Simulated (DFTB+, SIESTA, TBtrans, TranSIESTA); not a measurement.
# Green-function transport: 1,8-octanediamine between two C chains, part 3 of 4

Which level of theory is enough for the transmission of 1,8-octanediamine between two C chains? The current runs along the third cell vector; the first and last atoms are layers of the leads.

SIESTA 5.4.2, TranSIESTA 5.4.2, TBtrans 5.4.2, DFTB+ 25.1 with libNEGF and DFTB+ 25.1; PBE, numerical atomic orbitals (DZP), PseudoDojo norm-conserving files converted to PSML; other levels are named step by step (the session's first sound run).

So far, transmission at the Fermi level: step 4 (transmission at zero bias, case PBE, DZP) 2.4e-6. Also open channels of the lead: step 4 2.00; step 6 (case basis SZP) 2.00.

## (8) T(E) at 0 V, case DFTB, mio

Level of this step: DFTB with the mio-1-1 Slater-Koster set, self-consistent charges, non-equilibrium Green functions with a Poisson solver (DFTB+).

Changed here: DFTB, mio. A cheaper Hamiltonian on the same geometry shows what the approximation costs. The hoppings are cut so that a layer touches its neighbours alone. The energy range is centred on the contact run's Fermi level.

dftb_in.hsd

```
Geometry = GenFormat {
  <<< "geo.gen"
}
Transport {
  Device {
    AtomRange = 1 46
    FirstLayerAtoms = 1 7 25 41
  }
  Contact {
    Id = "source"
    AtomRange = 47 58
    Potential [eV] = 0
    Temperature [K] = 300
  }
  Contact {
    Id = "drain"
    AtomRange = 59 70
    Potential [eV] = 0
    Temperature [K] = 300
  }
  Task = UploadContacts {}
}
Hamiltonian = DFTB {
  SCC = Yes
  SccTolerance = 1e-05
  MaxSccIterations = 250
  Mixer = Broyden {
    MixingParameter = 0.05
  }
  SlaterKosterFiles = Type2FileNames {
    Prefix = "skf/"
    Separator = "-"
    Suffix = ".skf"
  }
  MaxAngularMomentum {
    C = "p"
    H = "s"
    N = "p"
  }
  TruncateSKRange = {
    SKMaxDistance [Angstrom] = 5.76
    HardCutoff = Yes
  }
  Filling = Fermi {
    Temperature [K] = 300
  }
  Electrostatics = Poisson {
    PoissonBox [Angstrom] = 18.53 17.56 31.68
    MinimalGrid [Angstrom] = 0.5 0.5 0.5
    PoissonAccuracy = 1e-6
    SavePotential = Yes
  }
  Solver = GreensFunction {
    Delta = 1e-05
    ContourPoints = 20 20
    LowestEnergy [eV] = -40.0
    RealAxisStep [eV] = 0.02
    EnclosedPoles = 3
  }
}
Analysis {
  TunnelingAndDos {
    EnergyRange [eV] = -6.9659 -2.9659
    EnergyStep [eV] = 0.025
    Delta = 1e-05
    Region {
      Atoms = 7:40
      Label = "channel"
    }
  }
}
ParserOptions {
  ParserVersion = 14
}
```

geo.gen

```
70 C
  C H N
   1 1     5.773370     5.265783     0.640000
   2 1     5.773370     5.265783     1.920000
   3 1     5.773370     5.265783     3.200000
   4 1     5.773370     5.265783     4.480000
   5 1     5.773370     5.265783     5.760000
   6 1     5.773370     5.265783     7.040000
   7 1     5.773370     5.265783     8.320000
   8 1     5.773370     5.265783     9.600000
   9 2     4.133329     5.514119    10.111579
  10 2     5.106319     6.808426    10.302551
  11 3     4.964891     5.843937    10.600100
  12 2     3.589969     3.987494    11.928417
  13 1     4.733569     5.811957    12.040466
  14 2     5.298780     3.734746    12.269277
  15 2     3.891802     6.467901    12.287479
  16 1     4.442501     4.382441    12.496191
  17 2     5.623424     6.203731    12.542006
  18 1     4.104979     4.279095    13.986961
  19 2     3.785479     3.250000    14.193547
  20 2     3.250000     4.926764    14.216217
  21 2     6.149570     4.016872    14.636005
  22 2     5.565402     5.678225    14.763414
  23 1     5.280016     4.629606    14.902559
  24 1     4.923607     4.400167    16.373185
  25 2     4.642268     3.350850    16.524037
  26 2     4.051856     5.010425    16.638991
  27 2     6.966861     4.142072    17.025184
  28 2     6.377301     5.801851    17.140590
  29 1     6.095373     4.752628    17.291191
  30 1     5.739127     4.523974    18.761637
  31 2     5.455188     3.474262    18.909168
  32 2     4.866151     5.134484    19.025235
  33 2     7.783663     4.261913    19.427980
  34 2     7.193546     5.926535    19.537834
  35 1     6.911556     4.877167    19.675184
  36 3     6.548309     4.661925    21.070836
  37 2     6.312583     3.681104    21.216851
  38 2     7.355566     4.852476    21.663080
  39 1     5.773370     5.265783    22.082234
  40 1     5.773370     5.265783    23.362234
  41 1     5.773370     5.265783    24.642234
  42 1     5.773370     5.265783    25.922234
  43 1     5.773370     5.265783    27.202234
  44 1     5.773370     5.265783    28.482234
  45 1     5.773370     5.265783    29.762234
  46 1     5.773370     5.265783    31.042234
  47 1     5.773370     5.265783    -7.040000
  48 1     5.773370     5.265783    -5.760000
  49 1     5.773370     5.265783    -4.480000
  50 1     5.773370     5.265783    -3.200000
  51 1     5.773370     5.265783    -1.920000
  52 1     5.773370     5.265783    -0.640000
  53 1     5.773370     5.265783   -14.720000
  54 1     5.773370     5.265783   -13.440000
  55 1     5.773370     5.265783   -12.160000
  56 1     5.773370     5.265783   -10.880000
  57 1     5.773370     5.265783    -9.600000
  58 1     5.773370     5.265783    -8.320000
  59 1     5.773370     5.265783    32.322234
  60 1     5.773370     5.265783    33.602234
  61 1     5.773370     5.265783    34.882234
  62 1     5.773370     5.265783    36.162234
  63 1     5.773370     5.265783    37.442234
  64 1     5.773370     5.265783    38.722234
  65 1     5.773370     5.265783    40.002234
  66 1     5.773370     5.265783    41.282234
  67 1     5.773370     5.265783    42.562234
  68 1     5.773370     5.265783    43.842234
  69 1     5.773370     5.265783    45.122234
  70 1     5.773370     5.265783    46.402234
```

Started as:

```bash
> OMP_NUM_THREADS=1 dftb+ > mio11.v0.out
```

Output:

```text
|  DFTB+ development version (commit: a23bfb2)
[...]
WARNING!
-> Missing Fermi level - required to be set in solver block or read from a contact shift file
[...]
WARNING!
-> Missing Fermi level - required to be set in solver block or read from a contact shift file
[...]
WARNING!
-> Artificially truncating the SK table, this is normally a bad idea!
[...]
(negf_init) CONTACT INFO #1 "source"
[...]
Potential (with built-in):          0.0000000000 H            0.0000 eV
[...]
iSCC Total electronic   Diff electronic      SCC error
   18   -0.55353690E+02   -0.11453292E-04    0.16806824E-04
[...]
Number of cycles executed =  2/ 60
[...]
iSCC Total electronic   Diff electronic      SCC error
   19   -0.55353690E+02   -0.38019117E-06    0.16063360E-04
[...]
Number of cycles executed =  2/ 60
[...]
iSCC Total electronic   Diff electronic      SCC error
[...]
20   -0.55353691E+02    0.22106494E-06    0.12770510E-05
[...]
Total Energy:                      -52.7390968530 H        -1435.1038 eV
[...]
CALCULATION OF COHERENT TRANSMISSION: 161 points  parallelized on 1 processes
  contacts:   1  2 current:    0.00000E+00 A
```

One spin. Transmission against energy, zero at the Fermi level:

| energy (eV) | transmission |
| --- | --- |
| -2.000 | 1.3e-7 |
| -1.800 | 9.8e-8 |
| -1.600 | 7.2e-8 |
| -1.400 | 5.5e-8 |
| -1.200 | 4.2e-8 |
| -1.000 | 3.2e-8 |
| -0.800 | 2.5e-8 |
| -0.600 | 2.0e-8 |
| -0.400 | 1.6e-8 |
| -0.200 | 1.3e-8 |
| 0.000 | 9.9e-9 |
| 0.200 | 7.8e-9 |
| 0.400 | 6.1e-9 |
| 0.600 | 4.8e-9 |
| 0.800 | 3.8e-9 |
| 1.000 | 3.1e-9 |
| 1.200 | 2.5e-9 |
| 1.400 | 2.0e-9 |
| 1.600 | 1.7e-9 |
| 1.800 | 1.4e-9 |
| 2.000 | 1.2e-9 |

The conductance is 9.9e-9 G0, 0.0041 times that of the case PBE, DZP. The thermopower is positive, since T(E) falls through the Fermi level. By hand: Mott's formula S = −(π²k²T/3e) d ln T/dE has the factor 7.33 µV/K × eV at 300 K; T(−0.05 eV) = 1.05e-8 and T(+0.05 eV) = 9.29e-9 give a slope of -1.19 per eV and S ≈ 8.72 µV/K, against 8.73 from the full integral.

## (9) Transmission at zero bias, case DFTB without charge response

This step: DFTB with the cp2k-nonscc Slater-Koster set, no charge response, Green functions (DFTB+ 25.1 with libNEGF).

Changed here: DFTB without charge response. A cheaper Hamiltonian on the same geometry shows what the approximation costs. The hoppings are cut so that a layer touches its neighbours alone. The energy range is centred on the contact run's Fermi level.

dftb_in.hsd

```
Geometry = GenFormat {
  <<< "geo.gen"
}
Transport {
  Device {
    AtomRange = 1 46
    FirstLayerAtoms = 1 7 25 41
  }
  Contact {
    Id = "source"
    AtomRange = 47 58
    Potential [eV] = 0
    Temperature [K] = 300
  }
  Contact {
    Id = "drain"
    AtomRange = 59 70
    Potential [eV] = 0
    Temperature [K] = 300
  }
  Task = UploadContacts {}
}
Hamiltonian = DFTB {
  SCC = No
  SlaterKosterFiles = Type2FileNames {
    Prefix = "skf/"
    Separator = "-"
    Suffix = ".skf"
  }
  MaxAngularMomentum {
    C = "p"
    H = "s"
    N = "p"
  }
  PolynomialRepulsive = SetForAll { Yes }
  TruncateSKRange = {
    SKMaxDistance [Angstrom] = 5.76
    HardCutoff = Yes
  }
  Filling = Fermi {
    Temperature [K] = 300
  }
  Solver = TransportOnly {}
}
Analysis {
  TunnelingAndDos {
    EnergyRange [eV] = -7.0591 -3.0591
    EnergyStep [eV] = 0.025
    Delta = 1e-05
    Region {
      Atoms = 7:40
      Label = "channel"
    }
  }
}
ParserOptions {
  ParserVersion = 14
}
```

geo.gen is that of step 8.

Started as:

```bash
> OMP_NUM_THREADS=1 dftb+ > cp2knonscc.v0.out
```

Output:

```text
|  DFTB+ development version (commit: a23bfb2)
[...]
WARNING!
-> Missing Fermi level - required to be set in solver block or read from a contact shift file
[...]
WARNING!
-> Missing Fermi level - required to be set in solver block or read from a contact shift file
[...]
WARNING!
-> Artificially truncating the SK table, this is normally a bad idea!
[...]
(negf_init) CONTACT INFO #1 "source"
[...]
(negf_init) CONTACT INFO #2 "drain"
[...]
Number of poles:            3
[...]
Mode:                        Static calculation
Self consistent charges:     No
[...]
Electronic solver:           Transport Only (no energies)
[...]
Included shells:             C:  s, p
                             H:  s
                             N:  s, p
[...]
***  Geometry step: 0
[...]
Number of PLs: 4
[...]
CALCULATION OF COHERENT TRANSMISSION: 161 points  parallelized on 1 processes
  contacts:   1  2 current:    0.00000E+00 A
```

One spin. The transmission by energy, zero at the Fermi level:

| energy (eV) | transmission |
| --- | --- |
| -2.000 | 9.8e-6 |
| -1.900 | 7.5e-6 |
| -1.800 | 5.7e-6 |
| -1.700 | 4.4e-6 |
| -1.600 | 3.5e-6 |
| -1.500 | 2.7e-6 |
| -1.400 | 2.1e-6 |
| -1.300 | 1.7e-6 |
| -1.200 | 1.3e-6 |
| -1.100 | 1.1e-6 |
| -1.000 | 8.6e-7 |
| -0.900 | 6.9e-7 |
| -0.800 | 5.5e-7 |
| -0.700 | 4.5e-7 |
| -0.600 | 3.6e-7 |
| -0.500 | 2.9e-7 |
| -0.400 | 2.4e-7 |
| -0.300 | 1.9e-7 |
| -0.200 | 1.6e-7 |
| -0.100 | 1.3e-7 |
| 0.000 | 1.1e-7 |
| 0.100 | 8.7e-8 |
| 0.200 | 7.2e-8 |
| 0.300 | 5.9e-8 |
| 0.400 | 4.9e-8 |
| 0.500 | 4.0e-8 |
| 0.600 | 3.3e-8 |
| 0.700 | 2.7e-8 |
| 0.800 | 2.3e-8 |
| 0.900 | 1.9e-8 |
| 1.000 | 1.6e-8 |
| 1.100 | 1.3e-8 |
| 1.200 | 1.1e-8 |
| 1.300 | 8.9e-9 |
| 1.400 | 7.4e-9 |
| 1.500 | 6.1e-9 |
| 1.600 | 5.1e-9 |
| 1.700 | 4.2e-9 |
| 1.800 | 3.5e-9 |
| 1.900 | 2.9e-9 |
| 2.000 | 2.4e-9 |

The conductance is 1.1e-7 G0, 0.044 times that of the case PBE, DZP. The thermopower is positive, since T(E) falls through the Fermi level.

## (10) The junction as a periodic cell, case GFN1-xTB

This step: GFN1-xTB Hamiltonian of the periodic cell between leads' self-energies (DFTB+ 25.1).

Changed here: GFN1-xTB. A cheaper Hamiltonian on the same geometry shows what the approximation costs. The periodic cell gives self-consistent charges, from which the Hamiltonian is then written out; one principal layer of the lead was run in the same way.

dftb_in.hsd

```
Geometry = GenFormat {
  <<< "geo.gen"
}
Hamiltonian = xTB {
  Method = "GFN1-xTB"
  SccTolerance = 1e-06
  MaxSccIterations = 300
  Mixer = Broyden {
    MixingParameter = 0.1
  }
  Filling = Fermi {
    Temperature [K] = 300
  }
  KPointsAndWeights = SupercellFolding {
    1 0 0
    0 1 0
    0 0 2
    0.0 0.0 0.0
  }
}
Options {
  WriteChargesAsText = Yes
}
Analysis {
  MullikenAnalysis = Yes
  PrintForces = Yes
}
ParserOptions {
  ParserVersion = 14
}
```

geo.gen: that of step 9 with these lines changed.

```diff
@@ -1,2 +1,2 @@
-70 C
+46 S
   C H N
@@ -48,25 +48,5 @@
   46 1     5.773370     5.265783    31.042234
-  47 1     5.773370     5.265783    -7.040000
-  48 1     5.773370     5.265783    -5.760000
-  49 1     5.773370     5.265783    -4.480000
-  50 1     5.773370     5.265783    -3.200000
-  51 1     5.773370     5.265783    -1.920000
-  52 1     5.773370     5.265783    -0.640000
-  53 1     5.773370     5.265783   -14.720000
-  54 1     5.773370     5.265783   -13.440000
-  55 1     5.773370     5.265783   -12.160000
-  56 1     5.773370     5.265783   -10.880000
-  57 1     5.773370     5.265783    -9.600000
-  58 1     5.773370     5.265783    -8.320000
-  59 1     5.773370     5.265783    32.322234
-  60 1     5.773370     5.265783    33.602234
-  61 1     5.773370     5.265783    34.882234
-  62 1     5.773370     5.265783    36.162234
-  63 1     5.773370     5.265783    37.442234
-  64 1     5.773370     5.265783    38.722234
-  65 1     5.773370     5.265783    40.002234
-  66 1     5.773370     5.265783    41.282234
-  67 1     5.773370     5.265783    42.562234
-  68 1     5.773370     5.265783    43.842234
-  69 1     5.773370     5.265783    45.122234
-  70 1     5.773370     5.265783    46.402234
+  0.0 0.0 0.0
+  11.546740 0.000000 0.000000
+  0.000000 10.531565 0.000000
+  0.000000 0.000000 31.682234
```

Started as:

```bash
> OMP_NUM_THREADS=1 dftb+ > dftb.out
```

Output:

```text
|  DFTB+ development version (commit: a23bfb2)
[...]
WARNING!
-> Dipole printed for extended system : value printed is not well defined
[...]
Mode:                        Static calculation
Self consistent charges:     Yes
SCC-tolerance:                 0.100000E-05
Max. scc iterations:                    300
[...]
Electronic solver:           Relatively robust
Mixer:                       Broyden mixer
[...]
-> parametrization:          GFN1-xTB
-> repulsion:                Yes
-> dispersion:               Yes
-> halogen bonding:          Yes
-> electrostatics:           Yes
   -> isotropic:             Yes
   -> anisotropic:           No
   -> third-order:           Yes
[...]
Included shells:             C:  s, p
                             H:  s, s2
                             N:  s, p
[...]
***  Geometry step: 0
 iSCC Total electronic   Diff electronic      SCC error
    1   -0.68535167E+02    0.00000000E+00    0.10876295E+01
    2   -0.68654488E+02   -0.68535167E+02    0.10428497E+01
    3   -0.68593952E+02   -0.11932033E+00    0.55196192E+00
    4   -0.68666358E+02    0.60535313E-01    0.21260440E+00
    5   -0.68695088E+02   -0.72405980E-01    0.91056564E-01
    6   -0.68699491E+02   -0.28730059E-01    0.52369345E-01
    7   -0.68701031E+02   -0.44027154E-02    0.21040415E-01
    8   -0.68701128E+02   -0.15400427E-02    0.13050237E-01
    9   -0.68701208E+02   -0.97297818E-04    0.42099038E-02
   10   -0.68701222E+02   -0.79570046E-04    0.26271021E-02
   11   -0.68701223E+02   -0.13916975E-04    0.12205911E-02
   12   -0.68701223E+02   -0.81853226E-06    0.54263725E-03
   13   -0.68701223E+02   -0.51242537E-06    0.42049482E-03
   14   -0.68701223E+02   -0.62968013E-07    0.17297304E-03
   15   -0.68701223E+02   -0.97719138E-07    0.14280039E-03
   16   -0.68701223E+02   -0.21701226E-07    0.46552579E-04
   17   -0.68701223E+02   -0.11542625E-08    0.42926766E-04
   18   -0.68701223E+02   -0.41443826E-08    0.44525813E-05
   19   -0.68701223E+02   -0.12695978E-08    0.41480645E-05
[...]
20   -0.68701223E+02    0.23050006E-09    0.10643893E-05
[...]
21   -0.68701223E+02   -0.21320545E-09    0.38708017E-06
Total Energy:                      -67.2899605969 H        -1831.0530 eV
Extrapolated to 0K:                -67.2899664495 H        -1831.0532 eV
Total Mermin free energy:          -67.2899723022 H        -1831.0533 eV
```

Numbers from this step:

```
Fermi energy : -7.987 eV
```

(Continued in part 4 of 4.)

[Logs are printed without paths, hosts, clocks, repeated set-up lines and the standing remarks that a program may print on its own settings, such as how far it seeks lower states.]

[Hosts, paths, dates, database ids (printed as entryN), source tags and the programs' standing remarks are cut or masked in the printed files.]

[The hand estimate by Mott's formula is printed only where it lies within 25 % of the full integral.]
